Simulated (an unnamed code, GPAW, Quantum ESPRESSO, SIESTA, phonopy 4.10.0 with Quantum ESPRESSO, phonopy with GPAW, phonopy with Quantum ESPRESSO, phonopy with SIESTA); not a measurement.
## GeN (Fm-3m): phonons from several programs

Aim: the phonons of GeN (Fm-3m) from the forces of several programs and bases.

Calculated with Quantum ESPRESSO 7.5; DFT LDA, plane waves, GBRV ultrasoft pseudopotentials (first level).

The structure was built from a prototype and need not be the compound's stable phase.

## 1. Set-up

Symmetry: Fm-3m, No. 225, cubic system. Conventional cell: a = 4.664 Å, b = 4.664 Å, c = 4.664 Å, α = 90.00°, β = 90.00°, γ = 90.00°. Ge has 6 N at 2.33 Å nearest. Nearest to N lie 6 Ge at 2.33 Å. Farther neighbours and most contacts between anions are not listed.

## 2. A first look

A cheap run with smearing and empty bands tells whether the crystal has a gap, which sets the smearing width and the k meshes later on.

This step: DFT LDA, scalar-relativistic, plane waves, PAW; PAW set soft_1 (unnamed code).

Input file input.yaml:

```yaml
crystal:
  lattice:
    - [0.0, 2.33198, 2.33198]
    - [2.33198, 0.0, 2.33198]
    - [2.33198, 2.33198, 0.0]
  atoms:
    - { symbol: Ge, position: [0.0, 0.0, 0.0] }
    - { symbol: "N", position: [0.5, 0.5, 0.5] }
kpoints:
  mp_grid: { grid: [6, 6, 6] }
hamiltonian:
  xc: lda
  pseudopotentials: { kind: paw, paw: { folder: soft_1 }, xc_functional: pbe }
scf:
  occupations: { method: gaussian, width: 0.1 }
output:
  forces: true
  stress: true
  eigenvalues: true
```

On the command line:

```sh
$ dft run input.yaml --threads 4 --pin off --max-ram 17408MiB --backend cpu --events-out ev --progress --plain --runs-dir out
```

Numbers of over 12 decimals in the logs are rounded to 6 here.

The program printed:

```text
Engine: dft, aarch64-unknown-linux-gnu
Pseudopotentials: kind: paw
Pseudopotential: Ge, paw, valence charge 14, recommended cutoff 420 eV (normal), soft_1/Ge.paw
Pseudopotential: N, paw, valence charge 5, recommended cutoff 420 eV (normal), soft_1/N.paw
Functional definition: SPW92
  exchange = slater_x
  correlation = pw_c
Crystal: 2 atoms, lattice volume = 25.363 Å³
Basis set: ecut = 420 eV, 531 PW (Γ)
Bands: 14, of which v1, the nominal top of the filled ones, is band 10 counted from 1 (9 counted from 0)
Symmetry: 48 space group operations
Space group: Fm-3m (ITA 225), of the structure as read, at distance tolerance 2.9e-5 Å
k-points: 16 of 216
Non-local potential: Ge, projectors of the file, l = 0: 2, l = 1: 2, l = 2: 3, l = 3: 1
Non-local potential: N, projectors of the file, l = 0: 2, l = 1: 2, l = 2: 1
PAW form: soft (Blöchl's): semilocal exchange-correlation on the pseudo side does not see the compensation charge
[...]
E_ewald      = -1799.688811
  E_core_change = 1.988371  (= ΣΔE_core)
  E_smearing   = -0.009891  (= −TS)
  E_closure    = -0.000000  (closes the sum)
  Σ components = -4588.174322   (vs F -4588.174322, Δ=0.00e0)
--- Forces (eV/Å), atoms counted from 1 ---
  atom   1  Ge    -0.00000000     0.00000000    -0.00000000
  atom   2  N      0.00000000    -0.00000000    -0.00000000
  max |Σ_I F_I| component: 1.10e-29 eV/Å
--- Stress (GPa, compression-positive) ---
      -21.897717       0.000000       0.000000
        0.000000     -21.897717      -0.000000
       -0.000000      -0.000000     -21.897717
  P = ⅓ Tr σ = -21.8977 GPa (-218.977 kbar)
--- Band table (eV; the first three rows and the last of 16) ---
  k-point 0: bands = [... 6 lower, 6.6735, 8.4801, 8.4801, 8.4801, 18.3608, 18.3608, 18.3608, 21.0417]
  k-point 1: bands = [... 6 lower, 4.7296, 8.4845, 8.4845, 9.8757, 16.1951, 16.9310, 16.9310, 20.6137]
  k-point 2: bands = [... 6 lower, 2.0417, 8.5397, 8.5397, 11.0643, 13.9814, 15.0675, 15.0675, 20.9874]
  k-point 15: bands = [... 6 lower, 3.2045, 3.8468, 5.3559, 9.5611, 15.6636, 16.3161, 17.0707, 20.3224]
[key lines of the parts left out:]
SCF converged after 6 iterations
Free energy (F): -4588.174322 eV
Fermi energy:    10.499944 eV
```

Wall time 0.37 s (4 threads of Arm Neoverse V1, shared host); peak memory 0.26 GiB; 0.82 s of CPU time.

Numbers from this step:

| Quantity | Value |
| --- | --- |
| pressure | -21.90 GPa |
| volume per atom | 12.68 Å³ |
| gap on the k-mesh | 0 eV |

No gap opens on this mesh, so smearing is kept; the start stands at -22 GPa.

## 3. The level's own cell, Quantum ESPRESSO LDA

A level has its own equilibrium cell, which is sought here; levels that aren't relaxed below take the first one's cell. Plane waves with GBRV ultrasoft potentials: the basis doesn't move with the atoms and converges with the cutoff.

This step: DFT LDA, plane waves, GBRV ultrasoft pseudopotentials (Quantum ESPRESSO 7.5).

Input file relax.py:

```python
import os
import numpy as np
from ase.io import read, write
from ase.calculators.espresso import Espresso, EspressoProfile
from ase.constraints import FixSymmetry
from ase.optimize import BFGS
from ase.filters import FrechetCellFilter

def calculator(label):
    return Espresso(profile=EspressoProfile(command='mpirun -n 4 pw.x -nk 4', pseudo_dir=os.path.abspath('pseudo')), directory=label,
                    pseudopotentials={'Ge': 'Ge.upf', 'N': 'N.upf'}, kpts=(16, 16, 16),
                    input_data=dict(ecutwfc=61.0, ecutrho=366.0, occupations='smearing', smearing='fd', degauss=0.00735, conv_thr=1e-10,
                                    mixing_beta=0.7, electron_maxstep=200, tprnfor=True, tstress=True))

atoms = read('POSCAR')
atoms.set_constraint(FixSymmetry(atoms, symprec=1e-3))
atoms.calc = calculator('relax')
opt = BFGS(FrechetCellFilter(atoms), trajectory='relax.traj')
if not opt.run(fmax=0.002, steps=80):
    raise RuntimeError('relaxation not converged')
print('cell', atoms.cell.cellpar().round(4), 'volume per atom', round(atoms.get_volume() / len(atoms), 4))
```

Input file POSCAR:

```
Ge N 
 1.0000000000000000
     0.0000000000000000    2.3319800000000002    2.3319800000000002
     2.3319800000000002    0.0000000000000000    2.3319800000000002
     2.3319800000000002    2.3319800000000002    0.0000000000000000
 Ge  N  
   1   1
Direct
  0.0000000000000000  0.0000000000000000 -0.0000000000000000
  0.5000000000000000  0.5000000000000000  0.5000000000000000
```

On the command line:

```sh
$ python relax.py
```

The program printed:

```text
[clock times left out]
Step          Energy          fmax
BFGS:    0    -3172.047464        1.762684
BFGS:    1    -3172.168451        1.450377
BFGS:    2    -3172.358959        0.496611
BFGS:    3    -3172.377577        0.085902
BFGS:    4    -3172.378066        0.003998
BFGS:    5    -3172.378064        0.000039
cell [ 3.1107  3.1107  3.1107 60.     60.     60.    ] volume per atom 10.6418
```

Step by step:

```
step  energy less that of the first step (eV)  volume (Å³)
   1                                   0.0000        25.36
   2                                  -0.1210        24.42
   3                                  -0.3115        20.49
   4                                  -0.3301        21.43
   5                                  -0.3306        21.29
   6                                  -0.3306        21.28
```

```
conventional cell, symmetrised  before  after   change
                         a (Å)   4.664  4.399   -5.7 %
                         b (Å)   4.664  4.399   -5.7 %
                         c (Å)   4.664  4.399   -5.7 %
              volume (Å³/atom)   12.68  10.64  -16.1 %
```

Final coordinates:

```xyz
2
Lattice="0.0000 2.1996 2.1996 2.1996 0.0000 2.1996 2.1996 2.1996 0.0000" Properties=species:S:1:pos:R:3 pbc="T T T"
Ge    0.0000    0.0000    0.0000
N     2.1996    2.1996    2.1996
```

Worked out from the results:

```yaml
volume_per_atom: 10.64 Å³
```

The cutoff is raised for this step, since the stress converges more slowly than the forces and a low one would shrink the cell.

## 4. Displaced cells, Quantum ESPRESSO LDA (own cell)

Moving one atom of a 2×2×2 supercell by 0.01 Å and reading all forces gives a row of force constants; symmetry keeps the number of cells small.

Input file forces.py:

```python
import os
import numpy as np
from ase.io import read, write
from ase.calculators.espresso import Espresso, EspressoProfile
from glob import glob

def calculator(label):
    return Espresso(profile=EspressoProfile(command='mpirun -n 4 pw.x -nk 4', pseudo_dir=os.path.abspath('pseudo')), directory=label,
                    pseudopotentials={'Ge': 'Ge.upf', 'N': 'N.upf'}, kpts=(7, 7, 7),
                    input_data=dict(ecutwfc=45.0, ecutrho=270.0, occupations='smearing', smearing='fd', degauss=0.00735, conv_thr=1e-10,
                                    mixing_beta=0.7, electron_maxstep=200, tprnfor=True, tstress=False))

forces = []
for name in sorted(glob('POSCAR-*')):
    atoms = read(name, format='vasp')
    atoms.calc = calculator(name.replace('POSCAR', 'disp'))
    forces.append(atoms.get_forces())
    print(name, 'energy', round(atoms.get_potential_energy(), 6), 'eV  largest force', round(float(abs(forces[-1]).max()), 5), 'eV/A', flush=True)
np.save('forces.npy', np.array(forces))
```

Input file POSCAR:

```
Ge N 
 1.0000000000000000
     0.0000000000000000    2.1995722000000000    2.1995721999999982
     2.1995721999999986    0.0000000000000000    2.1995721999999986
     2.1995721999999986    2.1995722000000000    0.0000000000000000
 Ge  N  
   1   1
Direct
  0.0000000000000000  0.0000000000000000 -0.0000000000000000
  0.5000000000000000  0.5000000000000000  0.5000000000000000
```

Input file displace.py:

```python
import phonopy
from phonopy.interface.calculator import read_crystal_structure, write_supercells_with_displacements

cell, info = read_crystal_structure('POSCAR', interface_mode='vasp')
ph = phonopy.Phonopy(cell, supercell_matrix=[2, 2, 2], primitive_matrix='P')
ph.generate_displacements(distance=0.01)
write_supercells_with_displacements('vasp', ph.supercell, ph.supercells_with_displacements)
ph.save('phonopy_disp.yaml')
print(len(ph.supercells_with_displacements), 'displaced supercells of', len(ph.supercell), 'atoms')
```

On the command line:

```sh
$ python displace.py
$ python forces.py
```

The program printed:

```text
POSCAR-001 energy -25378.877028 eV  largest force 0.05564 eV/A
POSCAR-002 energy -25378.877338 eV  largest force 0.02004 eV/A
```

The largest force components lie between 0.020 and 0.056 eV/Å. The forces are taken at 45 Ry, well under the cutoff of the relaxation, so they carry a larger basis error.

## 5. From forces to phonons, Quantum ESPRESSO LDA (own cell)

Forces over shifts give the constants, symmetry fills in the rest, and the drift of the forces is removed so that the acoustic modes vanish at Γ. Only wavevectors that fit the supercell are exact.

Input file phonons.py:

```python
import numpy as np
import phonopy

ph = phonopy.load('phonopy_disp.yaml', produce_fc=False, is_nac=False)
f = np.load('forces.npy')
ph.forces = f - f.mean(axis=1, keepdims=True)
ph.produce_force_constants()
ph.symmetrize_force_constants()
ph.run_mesh([2, 2, 2], is_gamma_center=True)
for q, w, x in zip(ph.mesh.qpoints, ph.mesh.weights, ph.mesh.frequencies):
    print('q', np.round(q, 4), 'weight', w, 'THz', np.round(x, 3))
ph.run_mesh([15, 15, 15], is_gamma_center=True)
ph.run_thermal_properties(temperatures=[100, 300], cutoff_frequency=0.05)
for t, F, S, C in zip(*ph.thermal_properties.thermal_properties):
    print(f'T {t:.0f} K  F {F:.3f} kJ/mol  S {S:.3f} J/K/mol  Cv {C:.3f} J/K/mol')
```

On the command line:

```sh
$ python phonons.py
```

The program printed:

```text
q [0. 0. 0.] weight 1 THz [-5.864 -5.864 -5.864 -0.    -0.     0.   ]
q [-0.5  0.   0. ] weight 4 THz [-11.228   3.545   3.545   9.684   9.684   9.771]
q [-0.5 -0.5  0. ] weight 3 THz [-5.244 -5.244  3.559  5.778  5.778  9.902]
T 100 K  F 4.784 kJ/mol  S 13.468 J/K/mol  Cv 19.676 J/K/mol
T 300 K  F -1.285 kJ/mol  S 44.163 J/K/mol  Cv 33.563 J/K/mol
```

Numbers from this step:

```yaml
share_of_modes_beyond_3i_cm_minus1_on_the_dense_interpolated_mesh: 0.2678
lowest_frequency_on_the_path: -374.5 cm⁻¹
highest_optical_zone_centre_mode_no_lo_to_term: -195.6 cm⁻¹
lowest_optical_zone_centre_mode: -195.6 cm⁻¹
lowest_mode_on_the_q_mesh_acoustic_ones_at_the_zone_centre_apart: -374.5 cm⁻¹
```

No LO-TO term; unit eigenvectors of the mass-weighted matrix. The modes at Γ (shares of kinetic energy by element, %) (negative means imaginary):

```
mode  frequency (cm⁻¹)  symmetry  Ge %  N %
   1            -195.6       T1u    16   84
   2            -195.6       T1u    16   84
   3            -195.6       T1u    16   84
   4               0.0       T1u    84   16
   5               0.0       T1u    84   16
   6               0.0       T1u    84   16
```

Displacements in mode 3 (-195.6 cm⁻¹), the largest set to 1:
```
Ge1  0.01 -0.14 -0.19
N2  -0.07  0.73  1.00
```

Frequencies (cm⁻¹) at each irreducible wavevector; negative means imaginary. Frequencies by wavevector:

```
q (fractions)  star  mode 1  mode 2  mode 3  mode 4  mode 5  mode 6
        0 0 0     1  -195.6  -195.6  -195.6       0       0       0
     -0.5 0 0     4  -374.5   118.2   118.2     323     323   325.9
  -0.5 -0.5 0     3  -174.9  -174.9   118.7   192.7   192.7   330.3
```

Phonopy, no LO-TO term. The phonon branches at the labelled points (cm⁻¹):

```
    point  branch 1  branch 2  branch 3  branch 4  branch 5  branch 6
        Γ      -196      -196      -196         0         0         0
  halfway      -167      -167       118       162       162       207
        X      -175      -175       119       193       193       330
  halfway      -176      -140       117       196       205       324
        U      -197       -51       107       218       250       306
jump to K      -197       -51       107       218       250       306
  halfway      -248      -132        18       196       230       278
        Γ      -196      -196      -196         0         0         0
  halfway      -295        25        25       198       198       226
        L      -374       118       118       323       323       326
  halfway      -290        87       154       237       298       314
        W        -8        38        38       145       279       279
  halfway      -139      -135       112       179       224       317
        X      -175      -175       119       193       193       330
```

The phonon branches as a text plot (rows in cm⁻¹):

```
    316 |          *******  ****                *******      ****
    287 |        **       ***   *             **    * *******
    258 |       *           ****             **      *     **
    228 |               ****  ****          **        *      **
    199 |      *  ********      **         **          *       **
    169 |     ****               **        *           ***  ***
    140 |     * ***               **      *         *** ****
    111 |   ****   *******         *     **    ******        ****
     81 |  **             ***       *   **   **      ***    *
     52 |  *              ******    *** *               ****
     22 | *                  *  *    **     *
     -7 |*                             *                  *
    -36 |    *                   *                         *
    -66 |                *    *   *        *
    -95 |                      *   *                        *
   -125 |   *           *       *         *                  *
   -154 |  *   ****   **         *  *    *               *    **
   -183 |******    *******        *******               *       *
   -213 |                 **      ***   **
   -242 |                   ******        *            *
   -272 |                                  *
   -301 |                                   *        **
   -330 |                                    **
   -360 |                                      ******
         Γ           X  U|K            Γ         L        W     X
```

The phonon density of states has structure finer than the step of the table below, so its rows give means over 25 cm⁻¹, whole bins alone (the curve runs from -384 to 351 cm⁻¹). Peaks (cm⁻¹: height): Ge -92.5: 0.00315, 129.5: 0.0134, 194.2: 0.0107, 314.4: 0.00849; N -221.9: 0.0071, 314.4: 0.0234.

Phonopy on the run's constants, 21x21x21 mesh, Gaussian sigma 5.3 cm-1. Phonon density of states against wavenumber; means over each step; values in 1/cm⁻¹/cell:

```
wavenumber (cm⁻¹)       Ge        N
             -350   1.2e-5  0.00205
             -325   3.8e-5  0.00302
             -300   8.6e-5  0.00387
             -275   1.5e-4  0.00472
             -250   2.8e-4  0.00625
             -225   5.0e-4  0.00616
             -200   7.8e-4  0.00486
             -175  0.00175  0.00537
             -150  0.00181  0.00416
             -125  0.00192  0.00293
             -100  0.00205  0.00220
              -75  0.00183  0.00138
              -50  0.00223  0.00110
              -25  0.00129   6.2e-4
                0   4.7e-4   2.3e-4
               25  0.00173   3.3e-4
               50  0.00568  0.00123
               75  0.00984  0.00136
              100   0.0108  0.00185
              125   0.0123  0.00343
              150   0.0119  0.00365
              175  0.00811  0.00388
              200   0.0100  0.00539
              225  0.00971  0.00673
              250  0.00742  0.00698
              275  0.00574  0.00862
              300  0.00634   0.0145
              325  0.00515   0.0126
```

The thermal lines of the log leave the imaginary modes out and are not taken as results.

The lowest mode on the 2×2×2 mesh, acoustic ones at Γ apart, is imaginary, 375i cm⁻¹.

## 6. Relaxing the cell, SIESTA LDA DZ

A level has its own equilibrium cell, which is sought here; levels that aren't relaxed below take the first one's cell. Strictly confined atomic orbitals (DZ) keep the basis small; forces then carry an error of the basis and a ripple from the real-space grid.

This step: DFT LDA, numerical atomic orbitals (DZ), PseudoDojo norm-conserving pseudopotentials converted to PSML (SIESTA 5.4.2).

Input file relax.py:

```python
import os
import numpy as np
from ase.io import read, write
from ase.units import Rydberg
from ase.calculators.siesta import Siesta
from ase.calculators.siesta.parameters import Species
from ase.constraints import FixSymmetry
from ase.optimize import BFGS
from ase.filters import FrechetCellFilter

def calculator(label):
    return Siesta(label='siesta', directory=label, command='mpirun -n 4 siesta < PREFIX.fdf > PREFIX.out', xc='PW92', basis_set='DZ',
                  energy_shift=0.02 * Rydberg, mesh_cutoff=800 * Rydberg, spin='non-polarized', pseudo_path=os.path.abspath('pseudo'), symlink_pseudos=True,
                  species=[Species(symbol=e, basis_set='DZ', pseudopotential=e + '.psml') for e in ['Ge', 'N']],
                  fdf_arguments={'kgrid.MonkhorstPack': ['16 0 0 0.0', '0 16 0 0.0', '0 0 16 0.0'], 'SCF.DM.Tolerance': 1e-6, 'MaxSCFIterations': 200, 'SCF.MustConverge': True,
                                 'ElectronicTemperature': '0.1 eV', 'SCF.Mixer.Weight': 0.2, 'SCF.Mixer.History': 8, 'Diag.ParallelOverK': True,
                                 'Grid.CellSampling': ['0.5 0.5 0.0', '0.5 0.0 0.5', '0.0 0.5 0.5']})

atoms = read('POSCAR')
atoms.set_constraint(FixSymmetry(atoms, symprec=1e-3))
atoms.calc = calculator('relax')
opt = BFGS(FrechetCellFilter(atoms), trajectory='relax.traj')
if not opt.run(fmax=0.002, steps=80):
    raise RuntimeError('relaxation not converged')
print('cell', atoms.cell.cellpar().round(4), 'volume per atom', round(atoms.get_volume() / len(atoms), 4))
```

POSCAR is that of step 4.

On the command line:

```sh
$ python relax.py
```

The program printed:

```text
[clock times left out]
Step          Energy          fmax
BFGS:    0    -2706.362361        0.179037
BFGS:    1    -2706.363516        0.121098
BFGS:    2    -2706.364493        0.002059
BFGS:    3    -2706.364493        0.000090
cell [ 3.0985  3.0985  3.0985 60.     60.     60.    ] volume per atom 10.5178
```

The steps of the relaxation:

```
step  energy less that of the first step (eV)  volume (Å³)
   1                                   0.0000        21.28
   2                                  -0.0012        21.20
   3                                  -0.0021        21.03
   4                                  -0.0021        21.04
```

```
conventional cell, symmetrised  before  after  change
                         a (Å)   4.399  4.382  -0.4 %
                         b (Å)   4.399  4.382  -0.4 %
                         c (Å)   4.399  4.382  -0.4 %
              volume (Å³/atom)   10.64  10.52  -1.2 %
```

Final coordinates:

```
Ge N
1.0
     0.00000    2.19100    2.19100
     2.19100    0.00000    2.19100
     2.19100    2.19100    0.00000
Ge N
1 1
Direct
  0.00000 0.00000 0.00000
  0.50000 0.50000 0.50000
```

Worked out from the results:

| Item | Value |
| --- | --- |
| volume per atom | 10.52 Å³ |

Its volume is 1.2 % below that of the first level.

(Continued in part 2 of 3.)

[Host names and launcher messages were left out of these logs when they were recorded.]

[Logs are printed without paths, hosts, clocks, repeated set-up lines and the standing remarks that a program may print on its own settings, such as how far it seeks lower states.]

[Hosts, paths, dates, database ids (printed as entryN), source tags and the programs' standing remarks are cut or masked in the printed files.]
